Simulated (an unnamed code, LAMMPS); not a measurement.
# Molecular dynamics of 59Ga2O3-41Li2O (mol %) with crystalline order left by the classical run (134 atoms), part 3 of 3

Wanted: a short trajectory of 59Ga2O3-41Li2O (mol %) with crystalline order left by the classical run (134 atoms) with its pair distributions.

unnamed code; Kohn-Sham DFT, RPBE, PAW (set soft_2), plane waves.

The cell: 38 Ga, 26 Li and 70 O. The quench rate of 10 K/ps is many orders above laboratory rates. The starting topology of bonds comes from the classical model. The Brillouin zone is sampled at Γ only, in a cell whose shortest periodic width is 11 Å.

So far. Step 4 (Dynamics started at 900 K): Over the second half of 130 fs the temperature averages 538 K with swings of 39 K r.m.s. The conserved energy stays within 0.12 meV/atom, peak to peak. From first frame to last Li has the largest mean square displacement, 0.18 Å² at the end; the farthest move is 0.97 Å. The mean temperature of 538 K lies well off the 900 K of the input: without a thermostat, part of the starting kinetic energy flows into potential energy (about half from a start near a minimum).

### 6. Single point at the last frame

The last frame is solved again with fuller output, to read the electronic structure of a thermally displaced geometry.

Contents of input.yaml:

```yaml
crystal:
  lattice:
    - [10.79119, 0.0, 0.0]
    - [0.0, 10.79119, 0.0]
    - [0.0, 0.0, 10.79119]
  atoms:
    - { symbol: Ga, position: [0.59315, 0.74723, 0.99855] }
    - { symbol: Ga, position: [0.4352, 0.77952, 0.52527] }
    - { symbol: Ga, position: [0.91889, 0.07031, 0.08854] }
    - { symbol: Ga, position: [0.80349, 0.07267, 0.62882] }
    - { symbol: Ga, position: [0.03953, 0.61979, 0.68077] }
    - { symbol: Ga, position: [0.7056, 0.20475, 0.87925] }
    - { symbol: Ga, position: [0.51401, 0.10965, 0.65972] }
    - { symbol: Ga, position: [0.51017, 0.60643, 0.30554] }
    - { symbol: Ga, position: [0.96686, 0.79982, 0.06931] }
    - { symbol: Ga, position: [0.09743, 0.46058, 0.45054] }
    - { symbol: Ga, position: [0.57938, 0.45205, 0.8378] }
    - { symbol: Ga, position: [0.25221, 0.12845, 0.7241] }
    - { symbol: Ga, position: [0.60182, 0.00039, 0.44525] }
    - { symbol: Ga, position: [0.0846, 0.93938, 0.79846] }
    - { symbol: Ga, position: [0.09462, 0.28992, 0.03266] }
    - { symbol: Ga, position: [0.2294, 0.71491, 0.85092] }
    - { symbol: Ga, position: [0.24463, 0.72241, 0.10791] }
    - { symbol: Ga, position: [0.72257, 0.89369, 0.17967] }
    - { symbol: Ga, position: [0.58019, 0.36609, 0.12196] }
    - { symbol: Ga, position: [0.85129, 0.40898, 0.76127] }
    - { symbol: Ga, position: [0.70136, 0.74159, 0.43894] }
    - { symbol: Ga, position: [0.76787, 0.61816, 0.16096] }
    - { symbol: Ga, position: [0.14921, 0.38816, 0.70241] }
    - { symbol: Ga, position: [0.22475, 0.01943, 0.01538] }
    - { symbol: Ga, position: [0.90292, 0.84073, 0.62379] }
    - { symbol: Ga, position: [0.24735, 0.66903, 0.36842] }
    - { symbol: Ga, position: [0.9106, 0.3556, 0.28571] }
    - { symbol: Ga, position: [0.06547, 0.03639, 0.52467] }
    - { symbol: Ga, position: [0.45609, 0.23136, 0.38031] }
    - { symbol: Ga, position: [0.74831, 0.64115, 0.74019] }
    - { symbol: Ga, position: [0.41252, 0.88371, 0.26586] }
    - { symbol: Ga, position: [0.40142, 0.3384, 0.6443] }
    [... 96 atom lines left out ...]
    - { symbol: O, position: [0.70697, 0.47686, 0.66867] }
    - { symbol: O, position: [0.66273, 0.56398, 0.40829] }
    - { symbol: O, position: [0.59792, 0.25394, 0.27514] }
    - { symbol: O, position: [0.38173, 0.70974, 0.23647] }
    - { symbol: O, position: [0.62066, 0.61709, 0.8658] }
    - { symbol: O, position: [0.53331, 0.87034, 0.87789] }
kpoints:
  mp_grid: { grid: [1, 1, 1] }
hamiltonian:
  xc: rpbe
scf:
  occupations: { method: fixed }
output:
  forces: true
  stress: true
  populations: intrinsic
  dos:
    method: { smearing: { sigma: 0.15 } }
    de: 0.1
    projected: { site_lists: { Ga: [Ga], Li: [Li], O: [O] } }
  eigenvalues: true
  write_density: true
  write_potential: true
  volumetric_format: npy
```

Command:

```sh
> dft run input.yaml --threads 4 --pin off --max-ram 8192MiB --backend cpu --events-out ev --progress --plain --runs-dir out
```

Numbers of over 12 decimals in the logs are rounded to 6 here.

Output:

```text
[...]
Crystal: 134 atoms, lattice volume = 1256.632 Å³
Basis set: ecut = 420 eV, 24573 PW (Γ), exchange–correlation on 150×150×150 points (8 copies of the dense FFT grid, shifted against one another)
Bands: 630, of which v1, the nominal top of the filled ones, is band 496 counted from 1 (495 counted from 0)
Symmetry: 1 space group operations
[...]
k-points: 1
[...]
SCF iter   1: F=—  HF=-189203.159457 eV  |F-HF|=—  |Δ(HF+E_count)|=         —  Δρ=5.51e-3  dr2=3.85e-1  ethr=1.77e-3  ⟨swp⟩=4.0  Hψ=2205  notcnv=0  defer=129
[...]
SCF iter  10: F=-189203.065720 eV  HF=-189203.065720 eV  |F-HF|=3.32e-8  |Δ(HF+E_count)|=   1.21e-7  Δρ=1.36e-6  dr2=2.59e-8  ethr=1.01e-11  ⟨swp⟩=15.0  Hψ=5246  notcnv=0
SCF 1 converged in 10 iterations: F = -189203.065720 eV  dr2 = 2.59e-8
[...]
SCF converged after 10 iterations
Free energy (F): -189203.065720 eV
[...]
Internal energy: -189203.065720 eV  (E = F + TS)
E sigma→0 (E₀):  -189203.065720 eV
Fermi energy:    8.531998 eV
[...]
--- Forces (eV/Å), atoms counted from 1 ---
  atom   1  Ga     0.44600410     1.40460774    -0.79487500
  atom   2  Ga    -0.99592329     0.78911470     2.12099808
  atom   3  Ga     0.44454485     0.19498988    -0.71583017
  atom   4  Ga    -1.12824970     1.13394205    -1.31551674
  atom   5  Ga    -1.56795511    -2.25014072    -1.21755070
  atom   6  Ga     1.26840493     1.05017610     0.49311894
  atom   7  Ga     0.83807512    -0.27042411     0.93986549
  atom   8  Ga     0.75047477     0.28103917    -0.82382678
  atom   9  Ga    -0.64308623    -0.22738468    -0.54943970
  atom  10  Ga    -0.34997509     0.08098734     0.70567968
  atom  11  Ga     0.60098921    -1.05598181    -1.45783087
  atom  12  Ga    -0.85298354     0.93497578    -0.00100920
  atom  13  Ga     0.28290694    -1.25253296    -0.89711492
  atom  14  Ga     0.39541337    -0.29380114     0.96731925
[...]
atom 133  O     -0.04483893     0.75796116     0.26547994
  atom 134  O      1.20941165    -1.37603553     0.71688329
  max |Σ_I F_I| component: 8.00e-5 eV/Å
--- Stress (GPa, compression-positive) ---
        9.243106       0.155983      -1.659846
        0.155983      15.949145      -4.101501
       -1.659847      -4.101502       3.827005
  P = ⅓ Tr σ = 9.6731 GPa (96.731 kbar)
--- Band table (eV) ---
[...]
--- intrinsic populations: 134 sites ---
  site symbol       q [e]
     0     Ga     12.1666
     1     Ga     12.1024
     2     Ga     12.0628
[...]
133      O      7.0600
  spilling = 0.000000 (of n_electrons = 992.000000)
```

Elapsed: 56 s, on 4 threads of Arm Neoverse V1, shared host; peak memory 2.2 GiB.

Numbers from this run:

```
free energy                                      : -189203.0657 eV
free energy per atom                             : -1411.9632 eV/atom
SCF cycles                                       : 10
pressure                                         : 9.673 GPa
r.m.s. force component                           : 0.7304 eV/Å
longest force                                    : 3.001 eV/Å
Fermi energy                                     : 8.532 eV
gap (highest filled to lowest empty level) : 1.641 eV
```

Neighbours are counted within 2.50 Å (O-Ga), 2.58 Å (O-Li), the cutoffs taken from the dynamics.

Length of the force by element and coordination:

```
element  coordination  atoms  mean length of the force (eV/Å)  spread  least   most
     Ga           all     38                             1.42   0.595  0.438   3.00
     Ga             4      1                             2.12       0   2.12   2.12
     Ga             5     10                             1.51   0.738  0.759   3.00
     Ga             6     27                             1.36   0.522  0.438   2.47
     Li           all     26                            0.651   0.256  0.235   1.33
     Li             4      3                            0.454   0.204  0.266  0.737
     Li             5      6                            0.892   0.192  0.501   1.08
     Li             6     17                            0.602   0.224  0.235   1.33
      O           all     70                             1.16     0.5  0.232   2.55
      O             3      1                            0.496       0  0.496  0.496
      O             4     13                             1.08   0.452  0.346   1.96
      O             5     31                             1.31   0.522  0.469   2.55
      O             6     25                             1.05   0.441  0.232   1.97
```

Intrinsic-atomic-orbital charges by element and coordination:

```
element  coordination  atoms  mean charge (e)  spread   least    most
     Ga           all     38            0.934  0.0421   0.809    1.01
     Ga             4      1            0.968       0   0.968   0.968
     Ga             5     10            0.933  0.0482   0.833   0.996
     Ga             6     27            0.933  0.0398   0.809    1.01
     Li           all     26            0.815  0.0111   0.797   0.846
     Li             4      3            0.825  0.0092   0.812   0.833
     Li             5      6            0.817  0.0136   0.803   0.846
     Li             6     17            0.813  0.0093   0.797   0.829
      O           all     70           -0.810  0.0951   -1.14  -0.682
      O             3      1           -0.741       0  -0.741  -0.741
      O             4     13           -0.750  0.0328  -0.795  -0.682
      O             5     31           -0.786  0.0701  -0.980   -0.69
      O             6     25           -0.873   0.110   -1.14  -0.735
```

States in the cell by windows of 1 eV, zero at the Fermi level; the larger projections on atomic orbitals stand beside the total:

```
from (eV)  to (eV)  total   O p  Ga p  Ga s
      -10       -9    0.0   0.0   0.0   0.0
       -9       -8    0.2   0.1   0.0   0.1
       -8       -7   18.7  11.1   0.8   5.6
       -7       -6   34.2  21.1   2.3   8.3
       -6       -5   40.2  27.4   5.7   4.2
       -5       -4   48.4  36.6   7.0   1.8
       -4       -3   63.4  52.2   6.8   0.9
       -3       -2   82.7  73.9   4.2   0.6
       -2       -1   91.0  85.5   1.7   0.4
       -1        0   40.0  38.2   0.4   0.1
        0        1    1.2   1.1   0.0   0.0
        1        2    2.0   0.3   0.1   0.7
        2        3    0.0   0.0   0.0   0.0
        3        4   11.1   3.4   1.5   4.0
        4        5   22.9   6.7   3.7   9.2
```

With fixed occupations the program's Fermi level is the highest filled level; weight inside the gap is the broadening of levels at its edges.

Between -26 and -10 eV lie 520 more states.

The stored curve holds about 940 of the 992 electrons; the rest, give or take the few that broadening carries across the Fermi level, lie in deeper levels below its range.

The levels nearest the highest filled one (over half full), pooled over k-points and spins:

```
level less the highest filled one (eV)  occupation
                                -0.533           2
                                -0.498           2
                                -0.386           2
                                -0.191           2
                               -0.0831           2
                                     0           2
                                  1.64           0
                                  3.46           0
                                  3.62           0
                                  3.65           0
                                  3.66           0
                                  3.89           0
```

Electrostatic potential energy in the ac plane at fractional y = 0.110, with atoms of Ga and Li and O within 0.2 Å of it. With pseudopotentials it is smooth inside the atoms' cores, unlike the true potential.

Values in eV, 13 rows by 16 columns, each cell a mean:
```
 12  11   6   7   9  11   9  11   5   3   8   9  11   9   5  11
  8 -14 -25   6  11   9  -6   5   9   8   6   3   9  12  11   8
  1   2  -3  -2  -4  -2 -25  -6  10  11   4  -5  10  12   9   1
  9  11   6 -12 -13  -2   6  -3  -8   1  10   8   4   4   9   8
 11  11  10   1  -2   6   7 -10 -12  -6   9   4 -12 -12   4  11
  3   0   8  11  11  10   8   4  -1   1 -21  -7  -4  -4   6  10
  2  -1   8  11  10  10  11  11   9   7  -7   4  11   2 -25  -5
 11  11   6  10  12  11  10   8   9   8  10  10   5   7  -3   8
  7   9   4   8  11  11   7   0  11  12  12  10   3   8  13  12
  2   5  12   7 -13  -2  11  11   9  11  12  10  11  13  13  11
  9   4  10   8  -8   1  11   7 -15  -6   8   5   8  10   5   6
 -1 -27 -11   9  10   5  -2   9   0   4  11  11  10   2 -12 -10
  9   3   6   3   6 -10 -24   6  11  10  12  13  12   7  -5  -2
```
Columns run along a (10.8 Å; values clipped at the 3rd and 97th percentile), rows up along c (10.8 Å). Atoms in or near the plane, at fractional coordinates: Ga at (0.51, 0.66), Ga at (0.25, 0.72), Li at (0.29, 0.23), Li at (0.54, 0.17), O at (0.13, 0.87), O at (0.40, 0.82), O at (0.10, 0.10), O at (0.90, 0.47), O at (0.38, 0.04).

Valence density in the ac plane at fractional y = 0.110, with atoms of Ga and Li and O within 0.2 Å of it. It is the smooth field of the valence electrons, not physical close to the nuclei.

Ten steps, logarithmic in the rise over the least value, from '_' (0 e/Å³) to '@' (28 e/Å³), each cell a mean:
```
______........____..::::::..______..____________..::--::..__
____::--==::..________....______________________..::----..__
__..==****==::______..::--::..__________......__....::....__
..::==****==::..__..--++**++::________..::::::..________....
....::----::::::::::--****++--..____..::====::..________....
..____......==##**--::====--::..____..::----::..________....
__________::**@@%%==......::--==--................____......
__________..--**++::..__..::**@@%%==..______..----::........
____________..............::**@@%%==........::++##==::______
____....__________..::::::::::----::--====--::==++--....____
........__________..::::::..____..::==****==::..::::::::::..
..::::..____________......________..--++++--..__..--++++==::
............______________________....::::..____..--****++--
______..::::....__________....____________________::==++--..
______::--==--..______..::::::..______________............__
______::--==--..______..--==--..__________......____________
__........::..________..::--::..________......______________
__....________::++==..__......__________......______..______
______________--****..________..::..______________........__
__..::::::____..--::__________==**==______________..::::..__
..--++**==::________......____--++--______________..::----::
::==****++::..____..--====::________________....__..==**++--
..::====--........::++****==..____....____..........--====::
____..............::==++++--..____....______..____..::::....
```
Columns run along a (10.8 Å), rows up along c (10.8 Å). Atoms in or near the plane, at fractional coordinates: Ga at (0.51, 0.66), Ga at (0.25, 0.72), Li at (0.29, 0.23), Li at (0.54, 0.17), O at (0.13, 0.87), O at (0.40, 0.82), O at (0.10, 0.10), O at (0.90, 0.47), O at (0.38, 0.04).

Mean intrinsic-atomic-orbital charges: Ga +0.93, Li +0.81, O -0.81 e.

A closer look about Li44, which has 5 bonded neighbours where the commonest count for Li is 6: 16 atoms, nearest first, numbered in the order of the input, with positions taken from that point.

```csv
atom,x,y,z,distance (Å),bonds,intrinsic-atomic-orbital charge (e),Fx,Fy,Fz (eV/Å)
Li44,0.00,0.00,0.00,0.00,5,0.81,-0.93,-0.03,-0.41
O92,1.35,-0.65,0.79,1.69,6,-1.14,1.43,0.08,0.54
O130,-0.16,1.80,0.61,1.91,5,-0.78,-1.17,0.66,-0.60
O131,-0.86,-1.55,-0.82,1.95,6,-0.93,-0.97,-0.24,-1.12
O107,0.66,0.43,-1.87,2.03,5,-0.81,0.23,0.63,-0.99
O83,-1.73,-0.39,1.54,2.35,6,-0.86,-0.79,0.38,0.17
Ga27,2.51,-0.45,-0.71,2.65,6,0.84,-0.39,-0.63,1.10
Li57,1.80,1.34,1.42,2.65,6,0.81,-0.25,-0.57,-0.07
Li45,-0.03,-0.88,2.50,2.66,6,0.81,0.30,-0.53,-0.46
Ga19,-1.05,-0.34,-2.48,2.71,5,0.92,0.66,-0.86,1.06
Li42,1.16,-2.54,0.20,2.80,6,0.80,0.10,0.54,0.46
O68,-2.31,0.71,-1.47,2.82,4,-0.77,-1.46,-0.37,-0.09
Ga8,-1.81,2.26,-0.49,2.93,6,0.97,0.75,0.28,-0.82
Ga29,-2.39,-1.79,0.31,3.01,5,0.87,1.92,0.17,-0.74
Ga34,-1.20,1.51,2.32,3.02,6,0.93,0.23,-0.06,-1.16
Li50,0.51,-2.42,-1.80,3.06,5,0.81,-0.68,-0.30,-0.50
```

The column of bonds counts only the pairs O-Ga within 2.50 Å, O-Li within 2.58 Å; other neighbours, such as metal atoms beside each other in a compound, aren't counted, and periodic images can show an atom twice.

### 7. What came out

* mean temperature, second half: 537.7 K
* temperature swing, second half: 38.88 K
* slope of the conserved energy against time, by least squares: 0.031 meV/atom/ps
* free energy per atom: -1411.9632 eV/atom
* pressure: 9.673 GPa
* r.m.s. force component: 0.7304 eV/Å
* gap (highest filled to lowest empty level): 1.641 eV
* wall time of the 3 DFT runs: 39 min

**Reading.** Over the second half of 130 fs the temperature averages 538 K with swings of 39 K r.m.s. The conserved energy stays within 0.12 meV/atom, peak to peak. The mean temperature of 538 K lies well off the 900 K of the input: without a thermostat, part of the starting kinetic energy flows into potential energy (about half from a start near a minimum). The count of bonds goes from 363 in the first frame to 360 in the last, by one set of cutoffs: 19 pairs passed out of them and 16 came within. The run spans 0.13 ps, too short for its means to be equilibrium values. Counting bonds as in the table, 71 % of Ga atoms have 6, 65 % of Li atoms have 6 and 44 % of O atoms have 5 bonded neighbours. 16 % of the oxygens bridge two formers (Ga) and 4 % are non-bridging; 51 % join three; 24 % join four; 4 % join five.

Between filled and empty levels lie 1.64 eV (at Γ alone); a semilocal functional tends to put such gaps too low. In a disordered cell it changes from sample to sample, and tail or defect levels can set it.

**Limits.** The network of bonds at the start is that of the classical potential that made the cell; in DFT 19 of its 363 bonded pairs passed out of the cutoffs and 16 came within them. The stress is far from hydrostatic: its diagonal is 9.2, 15.9, 3.8 GPa, compression counted positive. The pressure of 9.7 GPa is that of one thermal frame at a volume set beforehand, without the kinetic term.

[Logs are printed without paths, hosts, clocks, repeated set-up lines and the standing remarks that a program may print on its own settings, such as how far it seeks lower states.]

[Hosts, paths, dates, database ids (printed as entryN), source tags and the programs' standing remarks are cut or masked in the printed files.]
